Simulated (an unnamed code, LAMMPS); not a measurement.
# How settings change the result for liquid CsBr at 1100 K (100 atoms), part 2 of 3

One fixed geometry of liquid CsBr at 1100 K (100 atoms) is solved on a ladder of settings. A setting counts as converged where the r.m.s. difference of forces stays under 1 % of the r.m.s. force.

unnamed code; Kohn-Sham DFT, PBE, PAW (set soft_2), plane waves.

The cell: 50 Cs and 50 Br. The network of bonds at the start is that of the classical potential that made the cell. The ion parameters were fitted for water, not for melts. The Brillouin zone is sampled at Γ only, in a cell whose shortest periodic width is 18 Å. No spin–orbit coupling is included.

So far. Step 4 (Functional BLYP): Forces differ from the reference by 64 meV/Å r.m.s., 13 % of their size; the pressure by +0.78 GPa and the gap by -0.025 eV.

## (5) Cutoff 600 eV

A higher cutoff tests whether the basis of the reference is converged. It goes from 420 to 600 eV.

This step: Kohn-Sham DFT, PBE, PAW (set soft_2), plane waves (unnamed code).

File input.yaml:

```yaml
crystal:
  lattice:
    - [17.749, 0.0, 0.0]
    - [0.0, 17.749, 0.0]
    - [0.0, 0.0, 17.749]
  atoms:
    [... the 100 atom lines of step 3 ...]
kpoints:
  mp_grid: { grid: [1, 1, 1] }
hamiltonian:
  xc: pbe
scf:
  occupations: { method: fermi_dirac, width: 0.05 }
output:
  forces: true
  stress: true
  populations: true
  dos:
    method: { smearing: { sigma: 0.1 } }
    de: 0.1
    projected: { site_lists: { Br: [Br], Cs: [Cs] } }
  eigenvalues: true
basis:
  ecutwfc: "600 eV"
```

Run with:

```
$ dft run input.yaml --threads 8 --pin off --max-ram 15872MiB --backend cpu --events-out ev --progress --plain --runs-dir out
```

Numbers of over 12 decimals in the logs are rounded to 6 here.

What it wrote:

```text
[...]
Crystal: 100 atoms, lattice volume = 5591.414 Å³
Basis set: ecut = 600 eV, 186623 PW (Γ), exchange–correlation on 288×288×288 points (8 copies of the dense FFT grid, shifted against one another)
Bands: 500, of which v1, the nominal top of the filled ones, is band 400 counted from 1 (399 counted from 0)
Symmetry: 1 space group operations
[...]
k-points: 1
[...]
SCF iter   1: F=—  HF=-422854.447969 eV  |F-HF|=—  |Δ(HF+E_count)|=         —  Δρ=7.47e-4  dr2=1.22e-1  ethr=1.77e-3  ⟨swp⟩=10.0  Hψ=2777  notcnv=0  defer=56
[...]
SCF iter   6: F=—  HF=-422854.426164 eV  |F-HF|=—  |Δ(HF+E_count)|=   2.79e-3  Δρ=2.87e-6  dr2=7.85e-7  ethr=1.73e-9  ⟨swp⟩=2.0  Hψ=850  notcnv=0  defer=94
SCF iter   7: F=-422854.426164 eV  HF=-422854.426164 eV  |F-HF|=1.65e-8  |Δ(HF+E_count)|=   5.58e-7  Δρ=8.20e-7  dr2=8.84e-8  ethr=1.25e-11  ⟨swp⟩=19.0  Hψ=3311  notcnv=0
SCF 1 converged in 7 iterations: F = -422854.426164 eV  dr2 = 8.84e-8
[...]
SCF converged after 7 iterations
Free energy (F): -422854.426164 eV
[...]
Internal energy: -422854.426164 eV  (E = F + TS)
E sigma→0 (E₀):  -422854.426164 eV
Fermi energy:    2.763070 eV
[...]
Σ components = -422854.426164   (vs F -422854.426164, Δ=0.00e0)
--- Forces (eV/Å), atoms counted from 1 ---
  atom   1  Cs     0.67817331     1.08750829     0.05402602
  atom   2  Cs    -0.21137045     0.27001788     0.09846975
  atom   3  Cs     0.45322530     0.20257441    -0.52616775
  atom   4  Cs    -0.89873830     0.24146711     0.44822910
[...]
atom 100  Br    -0.10030697     0.58107247     0.52000572
  max |Σ_I F_I| component: 6.55e-5 eV/Å
--- Stress (GPa, compression-positive) ---
        1.672751      -0.036422      -0.075338
       -0.036422       1.729292       0.142725
       -0.075338       0.142725       1.425721
  P = ⅓ Tr σ = 1.6093 GPa (16.093 kbar)
--- Band table (eV) ---
[...]
--- Löwdin populations: 100 sites ---
  site symbol       q [e]
     0     Cs      8.1985
     1     Cs      8.2019
     2     Cs      8.1872
[...]
99     Br      7.7266
  spilling = 0.005354 (of n_electrons = 800.000000)
```

It took 90 s on 8 threads of Arm Neoverse V2, shared host; peak memory 11 GiB; 12 min of CPU time.

Forces differ from the reference by 0.029 meV/Å r.m.s., 0.0061 % of their size, well within a tolerance of 1 %; the energy by -0.44 meV/atom. It took 90 s and 7 cycles; the reference's time can't be set against it, since the two runs asked for unlike analyses.

## (6) Cutoff 250 eV

The basis is cut, and this run measures the price in accuracy. It goes from 420 to 250 eV.

input.yaml, the sections that differ from step 5:

```yaml
output:
  forces: true
  stress: true
  populations: intrinsic
  dos:
    method: { smearing: { sigma: 0.08 } }
    de: 0.1
    projected: { site_lists: { Br: [Br], Cs: [Cs] } }
  eigenvalues: true
basis:
  ecutwfc: "250 eV"
# crystal, kpoints, hamiltonian, scf: as in step 5
```

What it wrote:

```text
Warning: basis.ecutwfc = 250 eV is below the records' recommended 420 eV, and the density's cutoff is lower with it unless basis.ecutrho_ratio is high enough to keep the records' density cutoff: compare with a run at a higher cutoff
[...]
Crystal: 100 atoms, lattice volume = 5591.414 Å³
Basis set: ecut = 250 eV, 50181 PW (Γ), exchange–correlation on 192×192×192 points (8 copies of the dense FFT grid, shifted against one another)
Bands: 500, of which v1, the nominal top of the filled ones, is band 400 counted from 1 (399 counted from 0)
Symmetry: 1 space group operations
[...]
k-points: 1
[...]
SCF iter   1: F=—  HF=-422843.566028 eV  |F-HF|=—  |Δ(HF+E_count)|=         —  Δρ=2.14e-3  dr2=1.77e-1  ethr=1.77e-3  ⟨swp⟩=9.0  Hψ=2479  notcnv=0  defer=55
[...]
SCF iter   8: F=-422843.572924 eV  HF=-422843.572924 eV  |F-HF|=6.29e-9  |Δ(HF+E_count)|=   7.18e-8  Δρ=4.50e-7  dr2=2.00e-8  ethr=1.25e-11  ⟨swp⟩=18.0  Hψ=3105  notcnv=0
SCF 1 converged in 8 iterations: F = -422843.572924 eV  dr2 = 2.00e-8
[...]
SCF converged after 8 iterations
Free energy (F): -422843.572924 eV
[...]
Internal energy: -422843.572924 eV  (E = F + TS)
E sigma→0 (E₀):  -422843.572924 eV
Fermi energy:    2.763917 eV
[...]
--- Forces (eV/Å), atoms counted from 1 ---
  atom   1  Cs     0.68109640     1.09310265     0.05433083
  atom   2  Cs    -0.21219639     0.27168268     0.09902855
  atom   3  Cs     0.45572583     0.20349101    -0.52835507
  atom   4  Cs    -0.89987861     0.24358932     0.44906592
  atom   5  Cs     0.92522502    -0.82176399     0.09136479
  atom   6  Cs     0.02404968    -0.44671994    -0.43770610
  atom   7  Cs     0.36454477    -0.26139922     0.41594361
  atom   8  Cs    -0.48664864     0.33277870    -0.13630132
  atom   9  Cs     0.61376791     0.63284340    -0.20836229
  atom  10  Cs     0.48886106    -0.28196357     0.60165595
  atom  11  Cs    -0.07213802    -0.11748682    -1.03418935
  atom  12  Cs     0.36087347    -0.19228138    -0.30539741
  atom  13  Cs    -0.54055437    -0.04793993    -0.12129123
  atom  14  Cs    -0.00918007     0.31498659     0.39587141
[...]
atom  99  Br    -0.08772076    -0.38512448     0.03586908
  atom 100  Br    -0.10167462     0.58305608     0.52113099
  max |Σ_I F_I| component: 2.91e-5 eV/Å
--- Stress (GPa, compression-positive) ---
        1.674521      -0.036445      -0.075840
       -0.036445       1.731891       0.142701
       -0.075840       0.142701       1.427160
  P = ⅓ Tr σ = 1.6112 GPa (16.112 kbar)
--- Band table (eV) ---
[...]
--- intrinsic populations: 100 sites ---
  site symbol       q [e]
     0     Cs      8.1928
     1     Cs      8.1919
     2     Cs      8.1734
[...]
99     Br      7.8183
  spilling = 0.000000 (of n_electrons = 800.000000)
```

Elapsed: 32 s, on 8 threads; peak memory 3.5 GiB.

The program notes that the cutoff lies under the one recommended for these potentials.

Forces differ from the reference by 1.9 meV/Å r.m.s., 0.40 % of their size, within a tolerance of 1 %; the energy by +108 meV/atom and the gap by +0.014 eV. The setting is coarser than the default on purpose.

## (7) Functional PBEsol

PBEsol restores the gradient expansion of exchange for slowly varying densities and usually gives shorter bonds in solids than PBE.

This step: Kohn-Sham DFT, PBEsol, PAW (set soft_2), plane waves (unnamed code).

input.yaml, the sections that differ from step 6:

```yaml
hamiltonian:
  xc: pbesol
output:
  forces: true
  stress: true
  populations: true
  dos:
    method: { smearing: { sigma: 0.15 } }
    de: 0.1
    projected: { site_lists: { Br: [Br], Cs: [Cs] } }
  eigenvalues: true
# crystal, kpoints, scf: as in step 6
# basis: removed
```

What it wrote:

```text
[...]
Crystal: 100 atoms, lattice volume = 5591.414 Å³
Basis set: ecut = 420 eV, 109127 PW (Γ), exchange–correlation on 240×240×240 points (8 copies of the dense FFT grid, shifted against one another)
Bands: 500, of which v1, the nominal top of the filled ones, is band 400 counted from 1 (399 counted from 0)
Symmetry: 1 space group operations
[...]
k-points: 1
[...]
SCF iter   1: F=—  HF=-416269.752965 eV  |F-HF|=—  |Δ(HF+E_count)|=         —  Δρ=1.20e-3  dr2=1.82e-1  ethr=1.77e-3  ⟨swp⟩=10.0  Hψ=2778  notcnv=0  defer=56
[...]
SCF iter   7: F=—  HF=-416269.739387 eV  |F-HF|=—  |Δ(HF+E_count)|=   2.08e-6  Δρ=1.06e-6  dr2=1.52e-7  ethr=1.56e-10  ⟨swp⟩=2.0  Hψ=807  notcnv=0  defer=93
SCF iter   8: F=-416269.739387 eV  HF=-416269.739387 eV  |F-HF|=7.92e-9  |Δ(HF+E_count)|=   1.49e-7  Δρ=3.33e-7  dr2=1.40e-8  ethr=1.25e-11  ⟨swp⟩=19.0  Hψ=3174  notcnv=0
SCF 1 converged in 8 iterations: F = -416269.739387 eV  dr2 = 1.40e-8
[...]
SCF converged after 8 iterations
Free energy (F): -416269.739387 eV
[...]
Internal energy: -416269.739387 eV  (E = F + TS)
E sigma→0 (E₀):  -416269.739387 eV
Fermi energy:    2.691147 eV
[...]
Σ components = -416269.739387   (vs F -416269.739387, Δ=0.00e0)
--- Forces (eV/Å), atoms counted from 1 ---
  atom   1  Cs     0.63173416     0.99186633     0.05207504
  atom   2  Cs    -0.19138812     0.24001913     0.05360796
  atom   3  Cs     0.33409951     0.15315129    -0.48180425
  atom   4  Cs    -0.79718499     0.30203181     0.39877621
[...]
atom 100  Br    -0.14029991     0.44937592     0.40029835
  max |Σ_I F_I| component: 4.37e-5 eV/Å
--- Stress (GPa, compression-positive) ---
        0.924589      -0.043743      -0.073049
       -0.043743       0.953157       0.155908
       -0.073049       0.155908       0.708066
  P = ⅓ Tr σ = 0.8619 GPa (8.619 kbar)
--- Band table (eV) ---
[...]
--- Löwdin populations: 100 sites ---
  site symbol       q [e]
     0     Cs      8.2001
     1     Cs      8.2039
     2     Cs      8.1885
[...]
99     Br      7.7218
  spilling = 0.005574 (of n_electrons = 800.000000)
```

The job ended after 56 s (8 threads; peak memory 6.8 GiB; 7.2 min of CPU time).

Forces differ from the reference by 65 meV/Å r.m.s., 14 % of their size; the pressure by -0.75 GPa and the gap by +0.022 eV.

## (8) Other settings

Changed here: scf.convergence.dr2_threshold = 1e-11 and scf.mixing.preconditioner = "ldos".

This step: Kohn-Sham DFT, PBE, PAW (set soft_2), plane waves (unnamed code).

input.yaml, the sections that differ from step 7:

```yaml
hamiltonian:
  xc: pbe
scf:
  occupations: { method: fermi_dirac, width: 0.05 }
  convergence: { dr2_threshold: 1.0e-11 }
  mixing: { preconditioner: ldos }
output:
  forces: true
  stress: true
  populations: intrinsic
  dos:
    method: { smearing: { sigma: 0.15 } }
    de: 0.1
    projected: { site_lists: { Br: [Br], Cs: [Cs] } }
  eigenvalues: true
# crystal, kpoints: as in step 7
```

What it wrote:

```text
[...]
Crystal: 100 atoms, lattice volume = 5591.414 Å³
Basis set: ecut = 420 eV, 109127 PW (Γ), exchange–correlation on 240×240×240 points (8 copies of the dense FFT grid, shifted against one another)
Bands: 500, of which v1, the nominal top of the filled ones, is band 400 counted from 1 (399 counted from 0)
Symmetry: 1 space group operations
[...]
k-points: 1
[...]
SCF iter   1: F=—  HF=-422854.407156 eV  |F-HF|=—  |Δ(HF+E_count)|=         —  Δρ=7.41e-4  dr2=1.22e-1  ethr=1.77e-3  ⟨swp⟩=10.0  Hψ=2777  notcnv=0  defer=55
SCF iter   2: F=—  HF=-422854.458008 eV  |F-HF|=—  |Δ(HF+E_count)|=   5.09e-2  Δρ=1.05e-3  dr2=2.26e-1  ethr=1.53e-5  ⟨swp⟩=3.0  Hψ=982  notcnv=0  defer=93
[...]
SCF iter  11: F=—  HF=-422854.382541 eV  |F-HF|=—  |Δ(HF+E_count)|=  5.82e-10  Δρ=2.49e-8  dr2=3.49e-11  ethr=1.00e-12  ⟨swp⟩=1.0  Hψ=407  notcnv=0  defer=93
SCF iter  12: F=-422854.382541 eV  HF=-422854.382541 eV  |F-HF|=5.82e-11  |Δ(HF+E_count)|=    0.00e0  Δρ=6.49e-9  dr2=2.37e-12  ethr=1.00e-12  ⟨swp⟩=21.0  Hψ=3721  notcnv=0
SCF 1 converged in 12 iterations: F = -422854.382541 eV  dr2 = 2.37e-12
[...]
SCF converged after 12 iterations
Free energy (F): -422854.382541 eV
[...]
Internal energy: -422854.382541 eV  (E = F + TS)
E sigma→0 (E₀):  -422854.382541 eV
Fermi energy:    2.763159 eV
[...]
Σ components = -422854.382541   (vs F -422854.382541, Δ=0.00e0)
--- Forces (eV/Å), atoms counted from 1 ---
  atom   1  Cs     0.67821273     1.08752278     0.05405017
  atom   2  Cs    -0.21139519     0.27004458     0.09847469
  atom   3  Cs     0.45322913     0.20257599    -0.52617337
  atom   4  Cs    -0.89873695     0.24145797     0.44825707
[...]
atom 100  Br    -0.10032523     0.58108800     0.52006605
  max |Σ_I F_I| component: 1.36e-7 eV/Å
--- Stress (GPa, compression-positive) ---
        1.672977      -0.036410      -0.075333
       -0.036410       1.729525       0.142721
       -0.075333       0.142721       1.425952
  P = ⅓ Tr σ = 1.6095 GPa (16.095 kbar)
--- Band table (eV) ---
[...]
--- intrinsic populations: 100 sites ---
  site symbol       q [e]
     0     Cs      8.1923
     1     Cs      8.1918
     2     Cs      8.1733
[...]
99     Br      7.8185
  spilling = 0.000000 (of n_electrons = 800.000000)
```

It took 71 s on 8 threads; peak memory 6.9 GiB.

Forces differ from the reference by 0.01 meV/Å r.m.s., 0.0022 % of their size, well within a tolerance of 1 %.

## (9) What each setting buys

Each row is set against the plane-wave reference (Kohn-Sham DFT, PBE, PAW (set soft_2), plane waves; r.m.s. force component 0.474 eV/Å). Energies are set beside the reference only for runs with its functional, potentials and electron count. The program adds a Pulay correction for the finite basis to its stress, so pressure follows the cutoff otherwise than in a code without one. Times are for 8 threads of Arm Neoverse V2, shared host. The reference's time includes grids, which some other runs skip.

| run | Δ force, r.m.s. (meV/Å) | share of r.m.s. force (%) | Δ energy (meV/atom) | Δ pressure (GPa) | Δ gap (eV) | cycles | time | host memory (GiB) |
| --- | --- | --- | --- | --- | --- | --- | --- | --- |
| reference | - | - | - | - | - | 7 | 59 s | 6.8 |
| functional BLYP | 63.8 | 13.5 | - | 0.776 | -0.0252 | 8 | 56 s | 6.8 |
| cutoff 600 eV | 0.029 | 0.0061 | -0.436 | -2.0e-4 | 0 | 7 | 90 s | 11 |
| cutoff 250 eV | 1.88 | 0.398 | 108 | 0.0017 | 0.0139 | 8 | 32 s | 3.5 |
| functional PBEsol | 64.6 | 13.6 | - | -0.748 | 0.0224 | 8 | 56 s | 6.8 |
| scf.convergence.dr2_threshold = 1e-11 and scf.mixing.preconditioner = "ldos" | 0.01 | 0.0022 | 0 | 0 | 0 | 12 | 71 s | 6.9 |

## (10) The reference in detail

With the settings judged, the reference run is read for its physics.

Neighbours are counted within 4.28 Å (Br-Cs).

Length of the force by element and coordination:

| element | coordination | atoms | mean length of the force (eV/Å) | spread | least | most |
| --- | --- | --- | --- | --- | --- | --- |
| Br | all | 50 | 0.733 | 0.385 | 0.131 | 1.70 |
| Br | 3 | 5 | 0.873 | 0.321 | 0.524 | 1.36 |
| Br | 4 | 23 | 0.762 | 0.397 | 0.131 | 1.66 |
| Br | 5 | 19 | 0.722 | 0.373 | 0.288 | 1.70 |
| Br | 6 | 3 | 0.336 | 0.115 | 0.175 | 0.441 |
| Cs | all | 50 | 0.734 | 0.353 | 0.140 | 1.64 |
| Cs | 3 | 3 | 0.693 | 0.140 | 0.509 | 0.848 |
| Cs | 4 | 27 | 0.745 | 0.373 | 0.198 | 1.50 |
| Cs | 5 | 17 | 0.710 | 0.365 | 0.140 | 1.64 |
| Cs | 6 | 3 | 0.807 | 0.177 | 0.601 | 1.03 |

Löwdin charges by element and coordination (they lack the spilled electrons, 0.043 e an atom on average):

| element | coordination | atoms | mean charge (e) | spread | least | most |
| --- | --- | --- | --- | --- | --- | --- |
| Br | all | 50 | -0.709 | 0.0094 | -0.731 | -0.688 |
| Br | 3 | 5 | -0.718 | 0.0057 | -0.727 | -0.710 |
| Br | 4 | 23 | -0.714 | 0.0071 | -0.731 | -0.697 |
| Br | 5 | 19 | -0.703 | 0.0069 | -0.716 | -0.691 |
| Br | 6 | 3 | -0.698 | 0.0087 | -0.710 | -0.688 |
| Cs | all | 50 | 0.795 | 0.0133 | 0.763 | 0.824 |
| Cs | 3 | 3 | 0.816 | 0.0058 | 0.811 | 0.824 |
| Cs | 4 | 27 | 0.801 | 0.0075 | 0.786 | 0.815 |
| Cs | 5 | 17 | 0.786 | 0.0089 | 0.773 | 0.805 |
| Cs | 6 | 3 | 0.769 | 0.0087 | 0.763 | 0.782 |

States in the cell by windows of 1 eV, zero at the Fermi level; the larger projections on atomic orbitals stand beside the total:

| from (eV) | to (eV) | total | Cs p | Br p | Cs s | Br s |
| --- | --- | --- | --- | --- | --- | --- |
| -18 | -16 | 0.0 | 0.0 | 0.0 | 0.0 | 0.0 |
| -16 | -15 | 5.3 | 0.1 | 0.0 | 0.3 | 4.8 |
| -15 | -14 | 87.0 | 1.5 | 0.0 | 4.3 | 81.0 |
| -14 | -13 | 7.8 | 0.1 | 0.0 | 0.3 | 7.4 |
| -13 | -11 | 0.0 | 0.0 | 0.0 | 0.0 | 0.0 |
| -11 | -10 | 0.6 | 0.6 | 0.0 | 0.0 | 0.0 |
| -10 | -9 | 113.8 | 110.5 | 2.3 | 0.4 | 0.5 |
| -9 | -8 | 185.1 | 178.6 | 4.4 | 0.6 | 1.4 |
| -8 | -7 | 0.6 | 0.5 | 0.0 | 0.0 | 0.0 |
| -7 | -4 | 0.0 | 0.0 | 0.0 | 0.0 | 0.0 |
| -4 | -3 | 51.1 | 1.0 | 47.1 | 2.2 | 0.1 |
| -3 | -2 | 234.5 | 5.5 | 221.8 | 4.0 | 0.1 |
| -2 | -1 | 14.3 | 0.4 | 13.6 | 0.1 | 0.0 |
| -1 | 1 | 0.0 | 0.0 | 0.0 | 0.0 | 0.0 |
| 1 | 2 | 3.9 | 0.0 | 0.1 | 3.0 | 0.3 |
| 2 | 3 | 42.2 | 0.4 | 1.6 | 22.5 | 1.6 |

Between -23 and -18 eV lie 100 more states.

The levels nearest the highest filled one (over half full), pooled over k-points and spins:

| level less the highest filled one (eV) | occupation |
| --- | --- |
| -0.486 | 2 |
| -0.434 | 2 |
| -0.367 | 2 |
| -0.344 | 2 |
| -0.227 | 2 |
| 0 | 2 |
| 2.93 | 0 |
| 3.44 | 0 |
| 3.58 | 0 |
| 3.70 | 0 |
| 3.76 | 0 |
| 3.81 | 0 |

Valence density in the ab plane at fractional z = 0.221, with atoms of Cs and Br within 0.2 Å of it. It is the smooth field of the valence electrons, not physical close to the nuclei.

Ten even steps from '0' (0.0 e/Å³) to '9' (1.1 e/Å³), each cell a mean:
```
01588862000000000135531000111000000000000000
02784793000000000000000000000000000000000000
00367641000000000000000000145531000000001110
00000001110000000000000001695694100000024542
00000001221000000000000001587784100000025642
00000000110000134310000000123320000000001110
00000000000001599962000000000000000000000000
00000000000001489851000000000001000000000000
00000000000000022210000000001367631000000000
00000000000000000011000000002784783000000111
00000000000000001367631000001478851000000000
00013321000000002784882000000111110112100000
00278786200000001478741114664200002688851000
00387487200000000011100149669510003963882000
00135652000000000000000037887411112477631000
21000000000000000000000001221136763111001233
21000000000011100000000000000159996200000233
10000000001478851002343100000025653100000011
01100000002882693113565210000000000000000000
01110000001478852001221100000000001332000000
00000000000011100000000000111000026896200000
00000000000000000012210014787410014775200000
10000000000000000268873137858720000111000011
00112210000000001489894114777310000000000001
```
Columns run along a (17.7 Å), rows up along b (17.7 Å). Atoms in or near the plane, at fractional coordinates: Cs at (0.84, 0.44), Cs at (0.65, 0.83), Cs at (0.10, 0.94), Cs at (0.30, 0.22), Cs at (0.12, 0.45), Br at (0.71, 0.59), Br at (0.44, 0.51), Br at (0.62, 0.06).

(Part 2 of 3 ends here.)

[Logs are printed without paths, hosts, clocks, repeated set-up lines and the standing remarks that a program may print on its own settings, such as how far it seeks lower states.]

[Hosts, paths, dates, database ids (printed as entryN), source tags and the programs' standing remarks are cut or masked in the printed files.]
